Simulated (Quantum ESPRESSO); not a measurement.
## Near-edge structure at the O K edge of CdH2O2 (P-3m1)

Aim: the near-edge shape at the O K edge of CdH2O2 (P-3m1), and what the core hole does to it.

Program: Quantum ESPRESSO 7.5. Level of theory: X-ray absorption near-edge structure, plane-wave PAW LDA, one-electron final states by a Lanczos continued fraction. Results are calculated unless marked as measured.

## 1. The starting structure

The structure is trigonal, space group P-3m1 (No. 164). The conventional cell has a = 3.516 Å, b = 3.516 Å, c = 4.643 Å, α = 90.00°, β = 90.00°, γ = 120.00°. Nearest to Cd lie 6 O at 2.32 Å. O has 1 H at 0.97 Å and 3 Cd at 2.32 Å nearest. Nearest to H lie 1 O at 0.97 Å. Farther neighbours and most contacts between anions are not listed.

## 2. Ground state of the crystal

The ground state comes first: it tells whether the system has a gap, which decides how the excited electron is treated.

scf.in

```
&control
   calculation='scf', prefix='x', pseudo_dir='../pp', outdir='tmp', tprnfor=.true.
/
&system
   ibrav=0, nat=5, ntyp=4, nbnd=17
   ecutwfc=50, ecutrho=560
   occupations='smearing', smearing='mv', degauss=0.015
/
&electrons
   conv_thr=5.0e-08, electron_maxstep=120
   mixing_beta=0.5
/
ATOMIC_SPECIES
Cd 1.0 Cd.lda-n-kjpaw.UPF
O3 1.0 O.lda-n-kjpaw.UPF
O 1.0 O.lda-n-kjpaw.UPF
H 1.0 H.lda-n-kjpaw.UPF
CELL_PARAMETERS angstrom
  3.51552596 0.00000000 0.00000000
  -1.75776298 3.04453479 0.00000000
  0.00000000 0.00000000 4.64297929
ATOMIC_POSITIONS crystal
Cd   0.00000000 0.00000000 0.00000000
O3   0.33333333 0.66666667 0.24062800
O    0.66666667 0.33333333 0.75937200
H    0.33333333 0.66666667 0.44903928
H    0.66666667 0.33333333 0.55096072
K_POINTS automatic
9 9 6 0 0 0
```

Cd.lda-n-kjpaw.ld1.in

```
&input
   title='Cd', zed=48., rel=1, iswitch=3, dft='PZ',
   config='[Kr] 5s2 5p0.5 4d9.5'
/
&inputp
   file_pseudopw='Cd.lda-n-kjpaw.UPF', author='',
   lpaw=.true.,
   pseudotype=3,
   lloc=-1,
   rcloc=2.4,
   which_augfun='PSQ',
   rmatch_augfun_nc=.true.,
   nlcc=.true.,
   new_core_ps=.true.,
   rcore=1.8,
   tm=.true.,
   lgipaw_reconstruction=.true., use_paw_as_gipaw=.true.
/
6
5S  1  0  2.00  0.00  1.60  2.30  0.0
5S  1  0  0.00  6.00  1.60  2.30  0.0
5P  2  1  0.50  0.00  1.60  2.30  0.0
5P  2  1  0.00  8.00  1.60  2.30  0.0
4D  3  2  9.50  0.00  0.75  1.80  0.0
4D  3  2  0.00  4.30  0.75  1.80  0.0
```

O.lda-n-kjpaw.ld1.in

```
&input
   title='O', zed=8., rel=1, iswitch=3, dft='PZ',
   config='[He] 2s2 2p4'
/
&inputp
   file_pseudopw='O.lda-n-kjpaw.UPF', author='',
   lpaw=.true.,
   pseudotype=3,
   lloc=-1,
   rcloc=1.1,
   which_augfun='PSQ',
   rmatch_augfun_nc=.true.,
   nlcc=.true.,
   new_core_ps=.true.,
   rcore=0.7,
   tm=.true.,
   lgipaw_reconstruction=.true., use_paw_as_gipaw=.true.
/
4
2S  1  0  2.00  0.00  1.00  1.30  0.0
2S  1  0  0.00  1.00  1.00  1.30  0.0
2P  2  1  4.00  0.00  0.90  1.35  0.0
2P  2  1  0.00  0.05  0.90  1.35  0.0
```

H.lda-n-kjpaw.ld1.in

```
&input
   title='H', zed=1., rel=1, iswitch=3, dft='PZ',
   config='1s1 2p-2'
/
&inputp
   file_pseudopw='H.lda-n-kjpaw.UPF', author='',
   lpaw=.true.,
   pseudotype=3,
   lloc=1,
   which_augfun='PSQ',
   rmatch_augfun_nc=.true.,
   tm=.true.,
   lgipaw_reconstruction=.true., use_paw_as_gipaw=.true.
/
3
1S  1  0  1.00  0.00  0.80  1.00  0.0
1S  1  0  0.00  0.05  0.80  1.00  0.0
2P  2  1 -1.00  0.05  0.75  0.75  0.0
```

Command:

```sh
$ OMP_NUM_THREADS=1 mpirun --oversubscribe --bind-to none -np 4 pw.x -nk 4 -in scf.in > scf.out
```

The program printed:

```text
     [... banner and references ...]
using ibrav=0 with symmetry is DISCOURAGED, use correct ibrav instead

     G-vector sticks info
     --------------------

     Using Slab Decomposition

     bravais-lattice index     =            0
     lattice parameter (alat)  =       6.6434  a.u.
     unit-cell volume          =     335.3549 (a.u.)^3
     number of atoms/cell      =            5
     number of atomic types    =            4
     number of electrons       =        26.00
     number of Kohn-Sham states=           17
     kinetic-energy cutoff     =      50.0000  Ry
     charge density cutoff     =     560.0000  Ry
     scf convergence threshold =      5.0E-08
     mixing beta               =       0.5000
     number of iterations used =            8  plain     mixing
     Exchange-correlation= SLA  PZ   NOGX NOGC
                           (   1   1   0   0   0   0   0)

     celldm(1)=   6.643381  celldm(2)=   0.000000  celldm(3)=   0.000000
     celldm(4)=   0.000000  celldm(5)=   0.000000  celldm(6)=   0.000000

     crystal axes: (cart. coord. in units of alat)
               a(1) = (   1.000000   0.000000   0.000000 )
               a(2) = (  -0.500000   0.866025   0.000000 )
               a(3) = (   0.000000   0.000000   1.320707 )

     reciprocal axes: (cart. coord. in units 2 pi/alat)
               b(1) = (  1.000000  0.577350 -0.000000 )
               b(2) = (  0.000000  1.154701  0.000000 )
               b(3) = (  0.000000 -0.000000  0.757170 )

     PseudoPot. #1 for Cd:     Pseudo is Projector augmented-wave + core cor, Zval = 12.0

     ../pp/O.lda-n-kjpaw.UPF
     Pseudo is Projector augmented-wave + core cor, Zval =  6.0
     Shape of augmentation charge: PSQ
     Using radial grid of 1095 points,  4 beta functions with:
                l(1) =   0
                l(2) =   0
                l(3) =   1
                l(4) =   1
     Q(r) pseudized with 0 coefficients

     ../pp/O.lda-n-kjpaw.UPF
     Pseudo is Projector augmented-wave + core cor, Zval =  6.0
     Shape of augmentation charge: PSQ
     Using radial grid of 1095 points,  4 beta functions with:
                l(1) =   0
                l(2) =   0
                l(3) =   1
                l(4) =   1
     Q(r) pseudized with 0 coefficients

     ../pp/H.lda-n-kjpaw.UPF
     Pseudo is Projector augmented-wave, Zval =  1.0
     Shape of augmentation charge: PSQ
     Using radial grid of  929 points,  2 beta functions with:
                l(1) =   0
                l(2) =   0
     Q(r) pseudized with 0 coefficients

     atomic species   valence    mass     pseudopotential
     Cd               12.00     1.00000     Cd( 1.00)
     O3                6.00     1.00000     O ( 1.00)
     O                 6.00     1.00000     O ( 1.00)
     H                 1.00     1.00000     H ( 1.00)

      6 Sym. Ops. (no inversion) found

   Cartesian axes

     site n.     atom                  positions (alat units)
         1        Cd     tau(   1) = (   0.0000000   0.0000000   0.0000000  )
         2        O3     tau(   2) = (  -0.0000000   0.5773503   0.3177991  )
         3        O      tau(   3) = (   0.5000000   0.2886751   1.0029078  )
         4        H      tau(   4) = (  -0.0000000   0.5773503   0.5930493  )
         5        H      tau(   5) = (   0.5000000   0.2886751   0.7276576  )

     number of k points=    62  Marzari-Vanderbilt smearing, width (Ry)=  0.0150
                       cart. coord. in units 2pi/alat
        k(    1) = (   0.0000000   0.0000000   0.0000000), wk =   0.0041152
        k(    2) = (   0.0000000   0.0000000   0.1261950), wk =   0.0082305
        k(    3) = (   0.0000000   0.0000000   0.2523901), wk =   0.0082305
        k(    4) = (   0.0000000   0.0000000  -0.3785851), wk =   0.0041152
        k(    5) = (   0.0000000   0.1283001   0.0000000), wk =   0.0246914
[...]
k = 0.0000 0.0000 0.0000 (  2017 PWs)   bands (ev):

   -13.8644 -12.8026  -3.1730  -1.9168  -1.9168  -1.1465  -1.1465  -0.4423
     0.2978   3.3768   3.3768   4.1070   4.1070   5.9878  10.4727  14.2612
    17.1069

          k = 0.0000 0.0000 0.1262 (  2012 PWs)   bands (ev):

   -13.8056 -12.8760  -3.0611  -1.9127  -1.9127  -1.1492  -1.1492  -0.4612
     0.0704   3.3010   3.3010   4.1922   4.1922   6.3836  10.3773  14.1361
    17.0848

          k = 0.0000 0.0000 0.2524 (  2018 PWs)   bands (ev):

   -13.6478 -13.0626  -2.7931  -1.9047  -1.9047  -1.1543  -1.1543  -0.5723
[...]
16.9154

          k = 0.0000 0.0000-0.3786 (  2012 PWs)   bands (ev):

[...]
17.0546

          k = 0.0000 0.1283 0.0000 (  2009 PWs)   bands (ev):

[...]
16.0216

          k = 0.0000 0.1283 0.1262 (  2012 PWs)   bands (ev):

[...]
k = 0.0000 0.1283-0.3786 (  1998 PWs)   bands (ev):

[...]
k = 0.0000 0.2566-0.3786 (  1998 PWs)   bands (ev):

[...]
k = 0.0000 0.3849-0.3786 (  2010 PWs)   bands (ev):

[...]
k = 0.0000 0.5132-0.3786 (  1998 PWs)   bands (ev):

[...]
k = 0.2222 0.3849-0.3786 (  2004 PWs)   bands (ev):

[...]
k = 0.2222 0.5132-0.3786 (  2000 PWs)   bands (ev):

[...]
k = 0.3333 0.5774 0.0000 (  2016 PWs)   bands (ev):

[...]
k = 0.3333 0.5774 0.1262 (  2004 PWs)   bands (ev):

[...]
k = 0.3333 0.5774 0.2524 (  1989 PWs)   bands (ev):

[...]
k = 0.3333 0.5774-0.3786 (  1998 PWs)   bands (ev):

[...]
k = 0.0000-0.1283 0.1262 (  2012 PWs)   bands (ev):

[...]
k = 0.0000-0.1283 0.2524 (  2017 PWs)   bands (ev):

[...]
k = 0.0000-0.2566 0.1262 (  2015 PWs)   bands (ev):

[...]
k = 0.0000-0.2566 0.2524 (  2003 PWs)   bands (ev):

[...]
k = 0.0000-0.3849 0.1262 (  2010 PWs)   bands (ev):

[...]
k = 0.0000-0.3849 0.2524 (  2007 PWs)   bands (ev):

[...]
k = 0.0000-0.5132 0.1262 (  1992 PWs)   bands (ev):

[...]
k = 0.0000-0.5132 0.2524 (  2004 PWs)   bands (ev):

[...]
k =-0.1111-0.3208 0.1262 (  2004 PWs)   bands (ev):

[...]
k =-0.1111-0.3208 0.2524 (  2014 PWs)   bands (ev):

[...]
k =-0.1111-0.4491 0.1262 (  1993 PWs)   bands (ev):

[...]
k =-0.1111-0.4491 0.2524 (  2004 PWs)   bands (ev):

[...]
14.2267

          k =-0.2222-0.5132 0.1262 (  1995 PWs)   bands (ev):

[...]
0.5641   0.9215   2.3243   2.9766   3.5380  10.9085  11.6730  13.0795
    13.6652

          k =-0.2222-0.5132 0.2524 (  1998 PWs)   bands (ev):

   -13.2437 -13.1147  -2.3663  -1.9791  -1.5690  -1.4718  -1.1069  -0.3930
     0.3737   1.1725   2.2417   3.2022   3.6581  10.9939  11.7152  13.0968
    13.5577

     the Fermi energy is     5.3623 ev

!    total energy              =    -455.52558857 Ry
     total all-electron energy =    -11480.940735 Ry
     estimated scf accuracy    <       0.00000002 Ry
     smearing contrib. (-TS)   =       0.00000000 Ry
     internal energy E=F+TS    =    -455.52558857 Ry

     The total energy is F=E-TS. E is the sum of the following terms:
     one-electron contribution =     -54.07335915 Ry
     hartree contribution      =      47.69133133 Ry
     xc contribution           =     -38.69393706 Ry
     ewald contribution        =    -117.13149762 Ry
     one-center paw contrib.   =    -293.31812607 Ry

     convergence has been achieved in  11 iterations

     Forces acting on atoms (cartesian axes, Ry/au):

     atom    1 type  1   force =     0.00000000    0.00000000    0.00000774
     atom    2 type  2   force =     0.00000000   -0.00000000   -0.03920652
     atom    3 type  3   force =     0.00000000    0.00000000    0.03919732
     atom    4 type  4   force =     0.00000000    0.00000000    0.02901025
     atom    5 type  4   force =     0.00000000    0.00000000   -0.02900879

     Total force =     0.068969     Total SCF correction =     0.000540

     XML data file, charge density, pseudopotentials, collected wavefunctions

=------------------------------------------------------------------------------=
   JOB DONE.
=------------------------------------------------------------------------------=
```

Run time: 13 s. Hardware: 4 MPI ranks of Intel Xeon Platinum 8488C (Sapphire Rapids), shared host; peak memory 0.16 GiB.

Absorbing atoms carry a label of their own (element plus a letter or digit), as the spectrum program needs them as separate species.

The mesh shows a gap of 1.54 eV, so the hole is first treated in a charged cell, without the excited electron.

## 3. Spectrum without a core hole, O atom 2

Without a hole the spectrum is the empty density of states of the right symmetry on the absorber, weighted by matrix elements. It needs only the small cell and serves as the baseline.

The absorber has 1 H at 0.97 Å and 3 Cd at 2.32 Å (distorted tetrahedral, site symmetry 3m).

xspectra.in

```
&input_xspectra
   calculation='xanes_dipole', edge='K'
   prefix='x', outdir='tmp', xiabs=2, xe0=5.2167
   xonly_plot=.false., x_save_file='xanes.sav'
   xniter=3000, xcheck_conv=20, xerror=0.005
   xcoordcrys=.false., xepsilon(1)=1, xepsilon(2)=0, xepsilon(3)=0
/
&plot
   xnepoint=413, xemin=-10, xemax=45, terminator=.true., cut_occ_states=.true.
   xgamma=0.4
/
&pseudos
   filecore='../O.wfc'
/
&cut_occ
   cut_desmooth=0.1, cut_stepl=0.05, cut_stepu=0.05, cut_ierror=1e-5
/
7 7 5 0 0 0
```

Command:

```sh
$ OMP_NUM_THREADS=1 mpirun --oversubscribe --bind-to none -np 4 xspectra.x -nk 4 -in xspectra.in > xspectra.out
```

The program printed:

```text
     [... banner and references ...]
Reading input_file

     calculation: xanes_dipole

     xepsilon  [cartesian coordinates]:   1.000000   0.000000   0.000000

     xonly_plot: FALSE
        => complete calculation: Lanczos + spectrum plot

     filecore (core-wavefunction file): ../O.wfc

     main plot parameters:
        cut_occ_states: TRUE
        gamma_mode:  constant
        -> using xgamma [eV]:  0.40
        xemin [eV]: -10.00
        xemax [eV]:  45.00
        xnepoint:  413
        xe0 [eV]:   5.216700 (energy zero read in input file)

[...]
Results of STEP 1 successfully written in x_save_file
     x_save_file name:
     ->  xanes.sav
     x_save_file version:  2

     ... End STEP 1 ...

     ... Begin STEP 2 ...

     The spectrum is calculated using the following parameters:
        xe0 [eV]:    5.2167
        the occupied states are elimintate from the spectrum
        xemin [eV]: -10.00
        xemax [eV]:  45.00
        xnepoint:  413
        constant broadening parameter [eV]:    0.400
        Core level energy [eV]:  -543.1
         (from electron binding energy of neutral atoms in X-ray data booklet)

     Cross-section successfully written in xanes.dat

     ... End STEP 2 ...

                                END JOB XSpectra
```

It took 33 s on 4 MPI ranks; peak memory 0.14 GiB.

The O K spectrum, O atom 2, no core hole (energy from the lowest empty level; intensity scaled to a mean of 1 over the first 20 eV; the points at xe0, where the cut of filled states can leave a spike, are interpolated; polarised curves are means over the symmetry-equivalent atoms):

| E (eV) | isotropic | ε ⊥ c | ε ∥ c |
| --- | --- | --- | --- |
| -2.0 | 0.04 | 0.04 | 0.03 |
| -1.4 | 0.04 | 0.04 | 0.04 |
| -0.8 | 0.05 | 0.06 | 0.05 |
| -0.2 | 0.07 | 0.07 | 0.06 |
| 0.4 | 0.10 | 0.12 | 0.08 |
| 1.0 | 0.19 | 0.23 | 0.12 |
| 1.6 | 0.26 | 0.30 | 0.19 |
| 2.2 | 0.47 | 0.55 | 0.31 |
| 2.8 | 0.64 | 0.77 | 0.39 |
| 3.4 | 0.87 | 1.02 | 0.56 |
| 4.0 | 1.32 | 1.61 | 0.74 |
| 4.6 | 1.54 | 1.82 | 0.99 |
| 5.2 | 1.56 | 1.81 | 1.05 |
| 5.8 | 1.42 | 1.49 | 1.28 |
| 6.4 | 1.40 | 1.39 | 1.42 |
| 7.0 | 2.37 | 2.25 | 2.59 |
| 7.6 | 2.22 | 1.87 | 2.92 |
| 8.2 | 1.76 | 1.26 | 2.77 |
| 8.8 | 1.34 | 0.94 | 2.13 |
| 9.4 | 1.34 | 0.96 | 2.08 |
| 10.0 | 1.69 | 0.95 | 3.17 |
| 10.6 | 1.73 | 0.96 | 3.27 |
| 11.2 | 1.46 | 1.07 | 2.23 |
| 11.8 | 1.16 | 1.12 | 1.25 |
| 12.4 | 0.67 | 0.62 | 0.79 |
| 13.0 | 0.74 | 0.85 | 0.51 |
| 13.6 | 0.85 | 1.03 | 0.49 |
| 14.2 | 0.56 | 0.65 | 0.38 |
| 14.8 | 0.40 | 0.41 | 0.38 |
| 15.4 | 0.43 | 0.43 | 0.44 |
| 16.0 | 0.53 | 0.51 | 0.56 |
| 16.6 | 0.57 | 0.54 | 0.64 |
| 17.2 | 0.60 | 0.57 | 0.67 |
| 17.8 | 0.66 | 0.61 | 0.76 |
| 18.4 | 0.62 | 0.55 | 0.77 |
| 19.0 | 0.78 | 0.65 | 1.03 |
| 19.6 | 0.89 | 0.77 | 1.14 |
| 20.2 | 0.96 | 0.74 | 1.41 |
| 20.8 | 0.97 | 0.73 | 1.45 |
| 21.4 | 1.09 | 0.72 | 1.82 |
| 22.0 | 1.38 | 1.04 | 2.04 |
| 22.6 | 1.32 | 1.14 | 1.67 |
| 23.2 | 1.18 | 1.23 | 1.09 |
| 23.8 | 0.99 | 1.16 | 0.66 |
| 24.4 | 0.95 | 1.16 | 0.52 |
| 25.0 | 0.90 | 1.06 | 0.58 |
| 25.6 | 0.86 | 1.02 | 0.54 |
| 26.2 | 1.06 | 1.24 | 0.70 |
| 26.8 | 0.90 | 0.82 | 1.06 |
| 27.4 | 0.68 | 0.54 | 0.95 |
| 28.0 | 0.56 | 0.50 | 0.69 |
| 28.6 | 0.58 | 0.56 | 0.63 |
| 29.2 | 0.63 | 0.60 | 0.69 |
| 29.8 | 0.69 | 0.66 | 0.76 |
| 30.4 | 0.65 | 0.66 | 0.63 |
| 31.0 | 0.70 | 0.70 | 0.68 |
| 31.6 | 0.77 | 0.78 | 0.76 |

Main maxima below 24 eV (height): 4.8 eV (1.68), 7.1 eV (2.50), 10.3 eV (1.80), 13.4 eV (0.91), 17.7 eV (0.69) and 22.1 eV (1.39). A K edge sees empty p states on the absorber.

## 4. Another broadening

The final state's lifetime shortens with energy, so measured features broaden above the edge; the saved Lanczos coefficients are redrawn with a width that grows.

xspectra_plot.in

```
&input_xspectra
   calculation='xanes_dipole', edge='K'
   prefix='x', outdir='tmp', xiabs=2, xe0=5.2167
   xonly_plot=.true., x_save_file='xanes.sav'
   xniter=3000, xcheck_conv=20, xerror=0.005
   xcoordcrys=.false., xepsilon(1)=1, xepsilon(2)=0, xepsilon(3)=0
/
&plot
   xnepoint=413, xemin=-10, xemax=45, terminator=.true., cut_occ_states=.true.
   gamma_mode='variable', gamma_energy(1)=4, gamma_energy(2)=25, gamma_value(1)=0.3, gamma_value(2)=2.5
/
&pseudos
   filecore='../O.wfc'
/
&cut_occ
   cut_desmooth=0.1, cut_stepl=0.05, cut_stepu=0.05, cut_ierror=1e-5
/
7 7 5 0 0 0
```

Command:

```sh
$ OMP_NUM_THREADS=1 xspectra.x -in xspectra_plot.in > xspectra_plot.out
```

The program printed:

```text
     [... banner and references ...]
Reading input_file
     -------------------------------------------------------------------------

     calculation: xanes_dipole

     xonly_plot: TRUE
        => only the spectrum plot

     main plot parameters:
        cut_occ_states: TRUE
        gamma_mode:  variable
        -> first, constant up to point ( 4.00, 0.30) [eV]
        -> then, linear up to point (25.00, 2.50) [eV]
        -> finally, constant up to xemax
        xemin [eV]: -10.00
        xemax [eV]:  45.00
        xnepoint:  413
[...]
xemin [eV]: -10.00
        xemax [eV]:  45.00
        xnepoint:  413
        energy-dependent broadening parameter:
         -> first, constant up to point ( 4.00, 0.30) [eV]
         -> then, linear up to point (25.00, 2.50) [eV]
         -> finally, constant up to xemax
        Core level energy [eV]:  -543.1
         (from electron binding energy of neutral atoms in X-ray data booklet)

     Cross-section successfully written in xanes.dat

     -------------------------------------------------------------------------
                                END JOB XSpectra
     -------------------------------------------------------------------------
[key lines of the parts left out:]
Fermi level [eV]:   4.4457
```

It took 5.9 s on 1 MPI rank; peak memory 0.05 GiB.

With a Lorentzian half width 0.3 eV up to 4 eV, rising linearly to 2.5 eV at 25 eV (counted from xe0, 0.8 eV below the zero used here), the maxima are 4.8 eV (1.62), 7.3 eV (2.04), 10.1 eV (1.47) and 22.2 eV (0.97).

## 5. Reference energy of the supercell

The photon energy needs a difference of total energies, so the cell and mesh of the coming hole run are first run without a hole.

scf.in

```
&control
   calculation='scf', prefix='x', pseudo_dir='../pp', outdir='tmp', tprnfor=.true.
/
&system
   ibrav=0, nat=15, ntyp=3, nbnd=43
   ecutwfc=50, ecutrho=560
   occupations='fixed'
/
&electrons
   conv_thr=1.5e-07, electron_maxstep=120
   mixing_beta=0.5
/
ATOMIC_SPECIES
Cd 1.0 Cd.lda-n-kjpaw.UPF
O 1.0 O.lda-n-kjpaw.UPF
H 1.0 H.lda-n-kjpaw.UPF
CELL_PARAMETERS angstrom
  -3.51552596 0.00000000 4.64297929
  1.75776298 3.04453479 4.64297929
  -1.75776298 3.04453479 -4.64297929
ATOMIC_POSITIONS crystal
Cd   0.00000000 0.00000000 0.00000000
Cd   0.33333333 0.33333333 0.66666667
Cd   0.66666667 0.66666667 0.33333333
O    0.08020933 0.41354267 0.25312400
O    0.41354267 0.74687600 0.91979067
O    0.74687600 0.08020933 0.58645733
O    0.91979067 0.58645733 0.74687600
O    0.25312400 0.91979067 0.41354267
O    0.58645733 0.25312400 0.08020933
H    0.14967976 0.48301309 0.18365357
H    0.48301309 0.81634643 0.85032024
H    0.81634643 0.14967976 0.51698691
H    0.85032024 0.51698691 0.81634643
H    0.18365357 0.85032024 0.48301309
H    0.51698691 0.18365357 0.14967976
K_POINTS automatic
4 4 4 0 0 0
```

Command:

```sh
$ OMP_NUM_THREADS=1 mpirun --oversubscribe --bind-to none -np 4 pw.x -nk 4 -in scf.in > scf.out
```

The program printed:

```text
     [... banner and references ...]
[banner, memory and clock lines left out]
Found identity + (  0.3333  0.3333 -0.3333) symmetry
     This is a supercell, fractional translations are disabled
     using ibrav=0 with symmetry is DISCOURAGED, use correct ibrav instead

     G-vector sticks info

     bravais-lattice index     =            0
     lattice parameter (alat)  =      11.0053  a.u.
     unit-cell volume          =    1006.0646 (a.u.)^3
     number of atoms/cell      =           15
[...]
Forces acting on atoms (cartesian axes, Ry/au):

     atom    1 type  1   force =    -0.00000000    0.00000000    0.00000000
     atom    2 type  1   force =    -0.00000000    0.00000000    0.00000075
     atom    3 type  1   force =    -0.00000000   -0.00000000   -0.00000075
[...]
atom   14 type  3   force =    -0.00000001   -0.00000010   -0.02900849
     atom   15 type  3   force =    -0.00000008    0.00000006   -0.02900849

     Total force =     0.119178     Total SCF correction =     0.001293

     XML data file, charge density, pseudopotentials, collected wavefunctions
[key lines of the parts left out:]
!    total energy              =   -1366.57675565 Ry
convergence has been achieved in  12 iterations
```

Elapsed: 36 s, on 4 MPI ranks; peak memory 0.38 GiB; 2.4 min of CPU time.

Reference energy: -468618.469 eV with the cores included.

[end of part 1 of 4]

[Banner, clock and machine lines of the logs are left out without a mark of their own.]

[Logs are printed without paths, hosts, clocks, repeated set-up lines and the standing remarks that a program may print on its own settings, such as how far it seeks lower states.]

[Hosts, paths, dates, database ids (printed as entryN), source tags and the programs' standing remarks are cut or masked in the printed files.]

[Lists of maxima count a maximum above −3 eV only where it reaches 4 % of the highest in the window and stands out from its surroundings by 2 % of it (1.5 % where it reaches 55 %); shoulders and weaker maxima are passed over, and of the rest the first, up to two pre-edge ones and the few strongest are named.]
